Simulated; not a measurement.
# 1T-ZrSSe monolayer in a perpendicular field

Aim: how the 1T-ZrSSe monolayer screens a field along its normal, and what the field does to its bands. A positive field points along +c.

Method: plane-wave DFT, PBE-D3(BJ), built-in PAW (set soft_1); PAW set soft_1.

## (1) Starting point

The cell holds 3 atoms: 1 Se, 1 Zr and 1 S. Its edges and angles: a = 3.740 Å, b = 3.740 Å, c = 37.602 Å, α = 90.0°, β = 90.0°, γ = 120.0°. Vacuum lies along c.

## (2) Relaxation

The starting cell is a guess, so the in-plane lattice and the atoms are relaxed first, with the slab cut off from its images along the normal.

Contents of input.yaml:

```yaml
crystal:
  lattice:
    - [3.74, 0.0, 0.0]
    - [-1.87, 3.2389350102, 0.0]
    - [0.0, 0.0, 37.6022577791]
  atoms:
    - { symbol: Se, position: [0.6666666667, 0.3333333333, 0.4560896343] }
    - { symbol: Zr, position: [0.0, 0.0, 0.5032857557] }
    - { symbol: S, position: [0.3333333333, 0.6666666667, 0.5439103657] }
  periodic: [true, true, false]
kpoints:
  mp_grid: { grid: [12, 12, 1] }
hamiltonian:
  xc: pbe
  dispersion: d3bj
  pseudopotentials: { kind: paw, paw: { folder: soft_1 } }
scf:
  occupations: { method: fermi_dirac, width: 0.05 }
  convergence: { dr2_threshold: 1.0e-09 }
relax:
  f_tol: 0.004
  max_steps: 90
  cell: {}
output:
  write_potential: true
  write_density: true
  volumetric_format: npy
```

Launch:

```sh
dft run input.yaml --threads 2 --pin off --max-ram 3072MiB --backend cpu --events-out ev --progress --plain --runs-dir out
```

Numbers of over 12 decimals in the logs are rounded to 6 here.

What it wrote:

```text
Warning: relax.cell: scf.convergence.dr2_threshold = 1e-9 eV is looser than the 1.69539358454e-10 eV advised for a relaxation that steers and ends on the stress (1e-10 eV for each atom of the cell: 3, times the square of relax.cell.stress_2d_tol = 0.05 N/m over 13.3 Å (the atoms' height at the walk's start and 5 Å past either face), 3.759e-2 GPa, over a crystal's default 0.05). What an SCF threshold leaves in a stress goes as its square root, and in the free energy as the threshold itself, and one threshold admits the most on a small cell: [figures from the program's tests cut] Set scf.convergence.dr2_threshold to 1.69539358454e-10 eV or tighter. [rest of the remark cut]
Engine: dft, x86_64-unknown-linux-gnu
Pseudopotentials: kind: paw
Pseudopotential: Se, paw, valence charge 16, recommended cutoff 420 eV (normal), soft_1/Se.paw
Pseudopotential: Zr, paw, valence charge 12, recommended cutoff 420 eV (normal), soft_1/Zr.paw
Pseudopotential: S, paw, valence charge 6, recommended cutoff 420 eV (normal), soft_1/S.paw
Functional definition: PBE
  parameter kappa = 0.804
  parameter beta = 0.066725
  exchange = pbe_x(kappa = kappa, mu = beta*pi^2/3)
  correlation = pbe_c(beta = beta)
Crystal: 3 atoms, lattice volume = 455.499 Å³
Basis set: ecut = 420 eV, 8957 PW (Γ), exchange–correlation on 50×50×512 points (8 copies of the dense FFT grid, shifted against one another)
Bands: 21, of which v1, the nominal top of the filled ones, is band 17 counted from 1 (16 counted from 0)
Symmetry: 6 space group operations
Space group: P3m1 (ITA 156), of the structure as read, at distance tolerance 7.7e-5 Å
k-points: 19 of 144 (time reversal used)
Non-local potential: Se, projectors of the file, l = 0: 2, l = 1: 2, l = 2: 3, l = 3: 1
Non-local potential: Zr, projectors of the file, l = 0: 3, l = 1: 2, l = 2: 2, l = 3: 1
Non-local potential: S, projectors of the file, l = 0: 2, l = 1: 2, l = 2: 1
PAW form: soft (Blöchl's): semilocal exchange-correlation on the pseudo side does not see the compensation charge
PAW one-centre angular grid: Se, 590 points (default); XC on 64 Gauss nodes
PAW one-centre angular grid: Zr, 590 points (default); XC on 64 Gauss nodes
PAW one-centre angular grid: S, 110 points (default); XC on 64 Gauss nodes
Initial density: superposition of atomic densities (neutral atoms: chi_scale 0, normalization atom)
Initial wavefunctions: pseudopotential atomic-orbital guess
Functional: x = pbe(κ = 0.804, μ = 0.219515), c = pbe(β = 0.066725)
SCF iter   1: F=—  HF=-10560.634189 eV  |F-HF|=—  |Δ(HF+E_count)|=         —  Δρ=1.81e-2  dr2=2.62e0  ethr=3.10e-3  ⟨swp⟩=15.1  Hψ=3190  notcnv=0
preconditioner: auto → Resta (q_TF=auto, 1.770 Å⁻¹)  ε∞=1.8  [insulator: Δε(μ)=1.054 eV  Ē_g=7.942 eV  σ=0.050 eV  W_gap=1.00  n_scr=20 (ndim 8)  ℏωp=7.0 eV  f_vac=0.801  D(μ)=0.00/eV (n_scr^D=0)  ε∞_Penn≈1.8  vacuum switching on, ρ_ref=4.6e-3 e/Å³]
SCF iter   2: F=—  HF=-10560.135337 eV  |F-HF|=—  |Δ(HF+E_count)|=   4.99e-1  Δρ=1.01e-2  dr2=1.28e0  ethr=3.10e-3  ⟨swp⟩=4.1  Hψ=988  notcnv=0
preconditioner: auto → LDOS  [insulator: Δε(μ)=0.286 eV  Ē_g=6.876 eV  σ=0.050 eV  W_gap=0.60  n_scr=20 (ndim 8)  ℏωp=7.0 eV  f_vac=0.804  D(μ)=0.43/eV (n_scr^D=4)  ε∞_Penn≈2.0  β→1.0]
SCF iter   3: F=—  HF=-10560.082010 eV  |F-HF|=—  |Δ(HF+E_count)|=   5.33e-2  Δρ=5.94e-3  dr2=8.12e-1  ethr=3.10e-3  ⟨swp⟩=4.3  Hψ=847  notcnv=0
SCF iter   4: F=—  HF=-10559.980568 eV  |F-HF|=—  |Δ(HF+E_count)|=   1.01e-1  Δρ=2.85e-3  dr2=1.93e-1  ethr=2.39e-3  ⟨swp⟩=2.9  Hψ=775  notcnv=0
SCF iter   5: F=—  HF=-10559.954238 eV  |F-HF|=—  |Δ(HF+E_count)|=   2.63e-2  Δρ=1.08e-3  dr2=2.48e-2  ethr=5.69e-4  ⟨swp⟩=3.6  Hψ=750  notcnv=0
SCF iter   6: F=—  HF=-10559.951365 eV  |F-HF|=—  |Δ(HF+E_count)|=   2.87e-3  Δρ=3.10e-4  dr2=1.30e-3  ethr=7.30e-5  ⟨swp⟩=2.3  Hψ=657  notcnv=0
SCF iter   7: F=—  HF=-10559.951236 eV  |F-HF|=—  |Δ(HF+E_count)|=   1.29e-4  Δρ=8.36e-5  dr2=1.37e-4  ethr=3.81e-6  ⟨swp⟩=2.8  Hψ=662  notcnv=0
SCF iter   8: F=—  HF=-10559.951245 eV  |F-HF|=—  |Δ(HF+E_count)|=   8.68e-6  Δρ=2.53e-5  dr2=9.45e-6  ethr=4.02e-7  ⟨swp⟩=2.9  Hψ=693  notcnv=0
SCF iter   9: F=—  HF=-10559.951257 eV  |F-HF|=—  |Δ(HF+E_count)|=   1.27e-5  Δρ=5.65e-6  dr2=4.67e-7  ethr=2.78e-8  ⟨swp⟩=2.6  Hψ=680  notcnv=0
SCF iter  10: F=—  HF=-10559.951336 eV  |F-HF|=—  |Δ(HF+E_count)|=   7.84e-5  Δρ=8.41e-7  dr2=1.37e-8  ethr=1.37e-9  ⟨swp⟩=3.3  Hψ=754  notcnv=0
SCF iter  11: F=-10559.951336 eV  HF=-10559.951336 eV  |F-HF|=1.23e-9  |Δ(HF+E_count)|=   2.13e-9  Δρ=2.18e-7  dr2=1.03e-10  ethr=2.94e-12  ⟨swp⟩=11.2  Hψ=3626  notcnv=0
SCF 1 converged in 11 iterations: F = -10559.951336 eV  dr2 = 1.03e-10
  greatest PAW one-centre occupation: 1.000 electrons in one spin orbital (limit 2), on the Se atom at site 0 (counted from 0), in its partial waves of l = 2
relax step   1: F+E_penalty+E_count = -10559.95133559 eV  Δ(F+E_penalty+E_count) = +0.000e0 eV  max|allowed force component| = 1.394e0 eV/Å  Δτ_max = 0.0000 Å  P = -3.658 N/m  Ω = 455.499 Å³  fix = [c, alpha, beta]  reactions: c +0.000 N/m  (11 SCF iters, accepted)
Crystal: 3 atoms, lattice volume = 451.355 Å³
Basis set: ecut = 420 eV, 8861 PW (Γ), exchange–correlation on 50×50×512 points (8 copies of the dense FFT grid, shifted against one another)
Initial density: handed on by an earlier stage of this run
Initial wavefunctions: those handed on with the density
iter 1 solved again at ethr=8.62e-4 eV; its pass at ethr=3.10e-3 eV (dr2=2.93e-1 eV) is discarded
SCF iter   1: F=—  HF=-10560.188602 eV  |F-HF|=—  |Δ(HF+E_count)|=         —  Δρ=4.28e-3  dr2=3.05e-1  ethr=8.62e-4  ⟨swp⟩=2.0  Hψ=3419  notcnv=0
preconditioner: auto → Resta (q_TF=auto, 1.773 Å⁻¹)  ε∞=1.9  [insulator: Δε(μ)=0.757 eV  Ē_g=7.554 eV  σ=0.050 eV  W_gap=1.00  n_scr=20 (ndim 8)  ℏωp=7.0 eV  f_vac=0.820  D(μ)=0.00/eV (n_scr^D=0)  ε∞_Penn≈1.9  vacuum switching on, ρ_ref=4.1e-3 e/Å³]
SCF iter   2: F=—  HF=-10560.148612 eV  |F-HF|=—  |Δ(HF+E_count)|=   4.00e-2  Δρ=2.96e-3  dr2=1.12e-1  ethr=8.62e-4  ⟨swp⟩=4.1  Hψ=808  notcnv=0
SCF iter   3: F=—  HF=-10560.127191 eV  |F-HF|=—  |Δ(HF+E_count)|=   2.14e-2  Δρ=9.89e-4  dr2=6.17e-3  ethr=3.28e-4  ⟨swp⟩=4.0  Hψ=851  notcnv=0
SCF iter   4: F=—  HF=-10560.127548 eV  |F-HF|=—  |Δ(HF+E_count)|=   3.57e-4  Δρ=6.17e-4  dr2=1.31e-2  ethr=1.81e-5  ⟨swp⟩=3.3  Hψ=824  notcnv=0
SCF iter   5: F=—  HF=-10560.126226 eV  |F-HF|=—  |Δ(HF+E_count)|=   1.32e-3  Δρ=1.97e-4  dr2=1.78e-4  ethr=1.81e-5  ⟨swp⟩=2.7  Hψ=634  notcnv=0
SCF iter   6: F=—  HF=-10560.126238 eV  |F-HF|=—  |Δ(HF+E_count)|=   1.22e-5  Δρ=6.89e-5  dr2=1.33e-5  ethr=5.24e-7  ⟨swp⟩=3.5  Hψ=896  notcnv=0
[...]
preconditioner: auto → Resta (q_TF=auto, 1.774 Å⁻¹)  ε∞=1.8  [insulator: Δε(μ)=0.702 eV  Ē_g=7.612 eV  σ=0.050 eV  W_gap=1.00  n_scr=20 (ndim 8)  ℏωp=7.0 eV  f_vac=0.814  D(μ)=0.00/eV (n_scr^D=0)  ε∞_Penn≈1.8  vacuum switching on, ρ_ref=4.2e-3 e/Å³]
SCF iter   2: F=—  HF=-10560.165899 eV  |F-HF|=—  |Δ(HF+E_count)|=   3.03e-3  Δρ=1.02e-3  dr2=1.46e-2  ethr=8.65e-5  ⟨swp⟩=3.6  Hψ=792  notcnv=0
SCF iter   3: F=—  HF=-10560.163438 eV  |F-HF|=—  |Δ(HF+E_count)|=   2.46e-3  Δρ=3.73e-4  dr2=1.05e-3  ethr=4.28e-5  ⟨swp⟩=2.9  Hψ=673  notcnv=0
SCF iter   4: F=—  HF=-10560.163470 eV  |F-HF|=—  |Δ(HF+E_count)|=   3.22e-5  Δρ=2.49e-4  dr2=2.32e-3  ethr=3.09e-6  ⟨swp⟩=3.3  Hψ=748  notcnv=0
SCF iter   5: F=—  HF=-10560.163249 eV  |F-HF|=—  |Δ(HF+E_count)|=   2.20e-4  Δρ=7.31e-5  dr2=4.53e-5  ethr=3.09e-6  ⟨swp⟩=2.9  Hψ=566  notcnv=0
SCF iter   6: F=—  HF=-10560.163234 eV  |F-HF|=—  |Δ(HF+E_count)|=   1.58e-5  Δρ=2.30e-5  dr2=2.26e-6  ethr=1.33e-7  ⟨swp⟩=3.4  Hψ=797  notcnv=0
SCF iter   7: F=—  HF=-10560.163312 eV  |F-HF|=—  |Δ(HF+E_count)|=   7.83e-5  Δρ=4.86e-6  dr2=2.95e-7  ethr=6.66e-9  ⟨swp⟩=3.7  Hψ=809  notcnv=0
SCF iter   8: F=—  HF=-10560.163312 eV  |F-HF|=—  |Δ(HF+E_count)|=   6.73e-8  Δρ=1.02e-6  dr2=6.30e-9  ethr=8.69e-10  ⟨swp⟩=3.7  Hψ=873  notcnv=0
SCF iter   9: F=—  HF=-10560.163312 eV  |F-HF|=—  |Δ(HF+E_count)|=   2.28e-8  Δρ=4.69e-7  dr2=1.46e-9  ethr=2.94e-12  ⟨swp⟩=14.1  Hψ=3424  notcnv=0
SCF iter  10: F=-10560.163312 eV  HF=-10560.163312 eV  |F-HF|=7.57e-10  |Δ(HF+E_count)|=   4.30e-9  Δρ=1.43e-7  dr2=2.03e-10  ethr=2.94e-12  ⟨swp⟩=10.1  Hψ=2430  notcnv=0
SCF 3 converged in 10 iterations: F = -10560.163312 eV  dr2 = 2.03e-10
relax step   3: F+E_penalty+E_count = -10560.16331202 eV  Δ(F+E_penalty+E_count) = -3.696e-2 eV  max|allowed force component| = 5.615e-2 eV/Å  Δτ_max = 0.0669 Å  P = -0.438 N/m  Ω = 449.482 Å³  energy of the carried Pulay correction = +4.599e-5 eV  fix = [c, alpha, beta]  reactions: c -0.000 N/m  (10 SCF iters, accepted)
[...]
relax step   4: F+E_penalty+E_count = -10560.16440152 eV  Δ(F+E_penalty+E_count) = -1.090e-3 eV  max|allowed force component| = 1.631e-2 eV/Å  Δτ_max = 0.0007 Å  P = -0.121 N/m  Ω = 447.134 Å³  energy of the carried Pulay correction = +6.411e-5 eV  fix = [c, alpha, beta]  reactions: c -0.000 N/m  (8 SCF iters, accepted)
[...]
relax step   5: F+E_penalty+E_count = -10560.16452429 eV  Δ(F+E_penalty+E_count) = -1.228e-4 eV  max|allowed force component| = 3.379e-3 eV/Å  Δτ_max = 0.0019 Å  P = +0.002 N/m  Ω = 446.004 Å³  energy of the carried Pulay correction = +7.286e-5 eV  fix = [c, alpha, beta]  reactions: c +0.000 N/m  (7 SCF iters, accepted)
Initial wavefunctions: pseudopotential atomic-orbital guess (no wavefunctions were taken with the density)
iter 1 solved again at ethr=6.08e-7 eV; its pass at ethr=3.10e-3 eV (dr2=2.07e-4 eV) is discarded
SCF iter   1: F=—  HF=-10560.164372 eV  |F-HF|=—  |Δ(HF+E_count)|=         —  Δρ=6.16e-6  dr2=7.29e-8  ethr=6.08e-7  ⟨swp⟩=5.2  Hψ=4713  notcnv=0
eigensolver tolerance schedule: the retry pair's looser diagonalisation over-reported the residual by 2833.34 of it (diagonalisation noise at 1.25 of the residual, at the tolerance the schedule requests for it); recorded, not acted on — ethr = c·dr2/N_el stays at c = 1.0e-1
preconditioner: auto → Resta (q_TF=auto, 1.777 Å⁻¹)  ε∞=1.9  [insulator: Δε(μ)=0.623 eV  Ē_g=7.598 eV  σ=0.050 eV  W_gap=1.00  n_scr=20 (ndim 8)  ℏωp=7.0 eV  f_vac=0.815  D(μ)=0.00/eV (n_scr^D=0)  ε∞_Penn≈1.9  vacuum switching on, ρ_ref=4.2e-3 e/Å³]
SCF iter   2: F=—  HF=-10560.164439 eV  |F-HF|=—  |Δ(HF+E_count)|=   6.75e-5  Δρ=3.80e-6  dr2=1.01e-7  ethr=2.15e-10  ⟨swp⟩=5.3  Hψ=1346  notcnv=0
SCF iter   3: F=—  HF=-10560.164439 eV  |F-HF|=—  |Δ(HF+E_count)|=   1.16e-8  Δρ=2.23e-6  dr2=8.38e-9  ethr=2.15e-10  ⟨swp⟩=2.4  Hψ=540  notcnv=0
SCF iter   4: F=—  HF=-10560.164439 eV  |F-HF|=—  |Δ(HF+E_count)|=   4.31e-9  Δρ=9.99e-7  dr2=5.53e-9  ethr=2.46e-11  ⟨swp⟩=3.1  Hψ=695  notcnv=0
SCF iter   5: F=—  HF=-10560.164439 eV  |F-HF|=—  |Δ(HF+E_count)|=   1.79e-9  Δρ=5.54e-7  dr2=8.99e-9  ethr=1.63e-11  ⟨swp⟩=3.2  Hψ=610  notcnv=0
SCF iter   6: F=—  HF=-10560.164439 eV  |F-HF|=—  |Δ(HF+E_count)|=  6.71e-10  Δρ=3.14e-7  dr2=1.99e-9  ethr=1.63e-11  ⟨swp⟩=2.0  Hψ=452  notcnv=0
SCF iter   7: F=-10560.164439 eV  HF=-10560.164439 eV  |F-HF|=3.44e-10  |Δ(HF+E_count)|=  4.51e-10  Δρ=1.08e-7  dr2=1.37e-10  ethr=2.94e-12  ⟨swp⟩=15.2  Hψ=3076  notcnv=0
SCF 6 converged in 7 iterations: F = -10560.164439 eV  dr2 = 1.37e-10
relax step   6: F+E_penalty+E_count = -10560.16443904 eV  Δ(F+E_penalty+E_count) = +8.525e-5 eV  max|allowed force component| = 3.390e-3 eV/Å  Δτ_max = 0.0000 Å  P = +0.003 N/m  Ω = 446.004 Å³  fix = [c, alpha, beta]  reactions: c +0.000 N/m  stress off target by 2.94e-3 N/m on what of the cell is left free  SCF on the basis re-selected at this cell (its energy is not comparable with the rows above)  (7 SCF iters)
basis re-selected at this cell: Δ(F+E_penalty+E_count) = +8.525e-5 eV, ΔP = +0.001 N/m vs the last step (what re-selecting the basis moved, of the pressure what is left beyond the Pulay correction that the steps carried, after the strain that the cell walked since its last selection, with what the two solves' SCF thresholds leave and, on support functions, any second-order correction that the steps lacked; it is no m [...]
SCF converged after 7 iterations
Free energy (F): -10560.164439 eV
Harris-Foulkes:  -10560.164439 eV  (|F-HF|=3.44e-10)
Internal energy: -10560.164369 eV  (E = F + TS)
E sigma→0 (E₀):  -10560.164404 eV
Entropy (-TS):   -0.000070 eV (-0.023 meV/atom)
Fermi energy:    -5.496214 eV
--- Per-component energies (eV) ---
  E_band       = -1003.276638
  E_kinetic    = 532.075516
  E_local      = -73635.939926  (includes V_loc(G=0)·N_el)
  E_nonlocal   = -247.262281
  E_hartree    = 36497.976689
  E_xc         = -329.526205
  E_vxc        = -356.800014  (∫ρ·V_xc dr)
  E_paw        = -5701.857780  (= ΣΔE_a)
  E_vpaw       = -291.303908  (= ΣTr[D̂ρ^β])
  E_aug_tail   = -0.000396  (compensation charges beyond the density's cutoff)
  E_ewald      = 32325.148058
  E_disp       = -0.778044  (pairwise vdW)
  E_smearing   = -0.000070  (= −TS)
  E_closure    = -0.000000  (closes the sum)
  Σ components = -10560.164439   (vs F -10560.164439, Δ=0.00e0)
--- Forces (eV/Å), atoms counted from 1 ---
  atom   1  Se    -0.00000000    -0.00000000     0.00096248
  atom   2  Zr     0.00000000     0.00000000    -0.00338866
  atom   3  S      0.00000000     0.00000000     0.00243136
  max |Σ_I F_I| component: 5.18e-6 eV/Å
--- 2D stress c σ (N/m, compression-positive) ---
        0.002945       0.000000       0.000000
        0.000000       0.002945       0.000000
        0.000000       0.000000       0.000000
  P = ½ c Tr σ = 0.0029 N/m
--- Band table (eV; the first three rows and the last of 19) ---
  k-point 0: bands = [... 13 lower, -8.6466, -7.0187, -5.7828, -5.7828, -4.5416, -4.5416, -3.7990, -1.0688]
  k-point 1: bands = [... 13 lower, -8.6116, -6.8656, -6.3157, -6.0230, -4.4660, -4.2646, -3.6600, -1.4765]
  k-point 2: bands = [... 13 lower, -8.5296, -7.3738, -6.5720, -6.4123, -4.5654, -3.7831, -3.3767, -1.8753]
  k-point 18: bands = [... 13 lower, -9.1763, -8.0597, -7.8385, -7.7719, -3.7648, -3.3007, -3.0486, -1.1600]
  the weakly bound empty levels are not read free of the cell's end (no_gap_told)
--- Relaxed structure (5 steps of the walk, 5 accepted, 1 SCFs on fresh bases) ---
  F+E_penalty+E_count = -10560.16443904 eV   max|allowed force component| = 3.390e-3 eV/Å   (the final SCF, on the basis selected at the relaxed cell)
  cell:  # Å, volume = 446.0041 Å³
    - [3.700813, -2.900425643401118e-18, 0]
    - [-1.850406, 3.204998, 0]
    - [0, 0, 37.6022577791]
  atoms:
    - { symbol: Se, position: [0.666667, 0.333333, 0.459454] }
    - { symbol: Zr, position: [0, 0, 0.503288] }
    - { symbol: S, position: [0.333333, 0.666667, 0.540543] }
```

Elapsed: 44 s, on 2 threads of AMD EPYC 7B13 (Zen 3), shared host; peak memory 0.73 GiB; 86 s of CPU time.

The steps of the relaxation:

```
step  energy less that of the first step (eV)  largest force component (eV/Å)  volume (Å³)
   1                                   0.0000                          1.3939       455.50
   2                                  -0.1750                          0.6569       451.35
   3                                  -0.2120                          0.0561       449.48
   4                                  -0.2131                          0.0163       447.13
   5                                  -0.2132                          0.0034       446.00
  6*                                  -0.2131                          0.0034       446.00
```

Relaxation steps marked * repeat the geometry before them on a plane-wave basis chosen anew for their cell, so energy and pressure can jump there.

The run keeps the 6 symmetry operations that it works with, so distortions that break them were not tested.

```csv
cell as run,before,after,change
a (Å),3.740,3.701,-1.0 %
b (Å),3.740,3.701,-1.0 %
```

The atoms that moved most (Å, along periodic axes as changes of fractional coordinates times the final cell, across vacuum about the mean position):

| atom | dx | dy | dz | length |
| --- | --- | --- | --- | --- |
| S3 | 0.000 | 0.000 | -0.127 | 0.127 |
| Se1 | 0.000 | 0.000 | 0.127 | 0.127 |

The relaxed structure:

```
Se Zr S
1.0
     3.70081    0.00000    0.00000
    -1.85041    3.20500    0.00000
     0.00000    0.00000   37.60226
Se Zr S
1 1 1
Direct
  0.66667 0.33333 0.45945
  0.00000 0.00000 0.50329
  0.33333 0.66667 0.54054
```

The lattice constant a goes from 3.740 to 3.701 Å.

[end of part 1 of 2]

[Logs are printed without paths, hosts, clocks, repeated set-up lines and the standing remarks that a program may print on its own settings, such as how far it seeks lower states.]

[Hosts, paths, dates, database ids (printed as entryN), source tags and the programs' standing remarks are cut or masked in the printed files.]

[Maps of the electrostatic potential energy from the program leave out the sawtooth potential of an applied field or a dipole correction, so their vacuum need not be flat; planar profiles and work functions include it.]
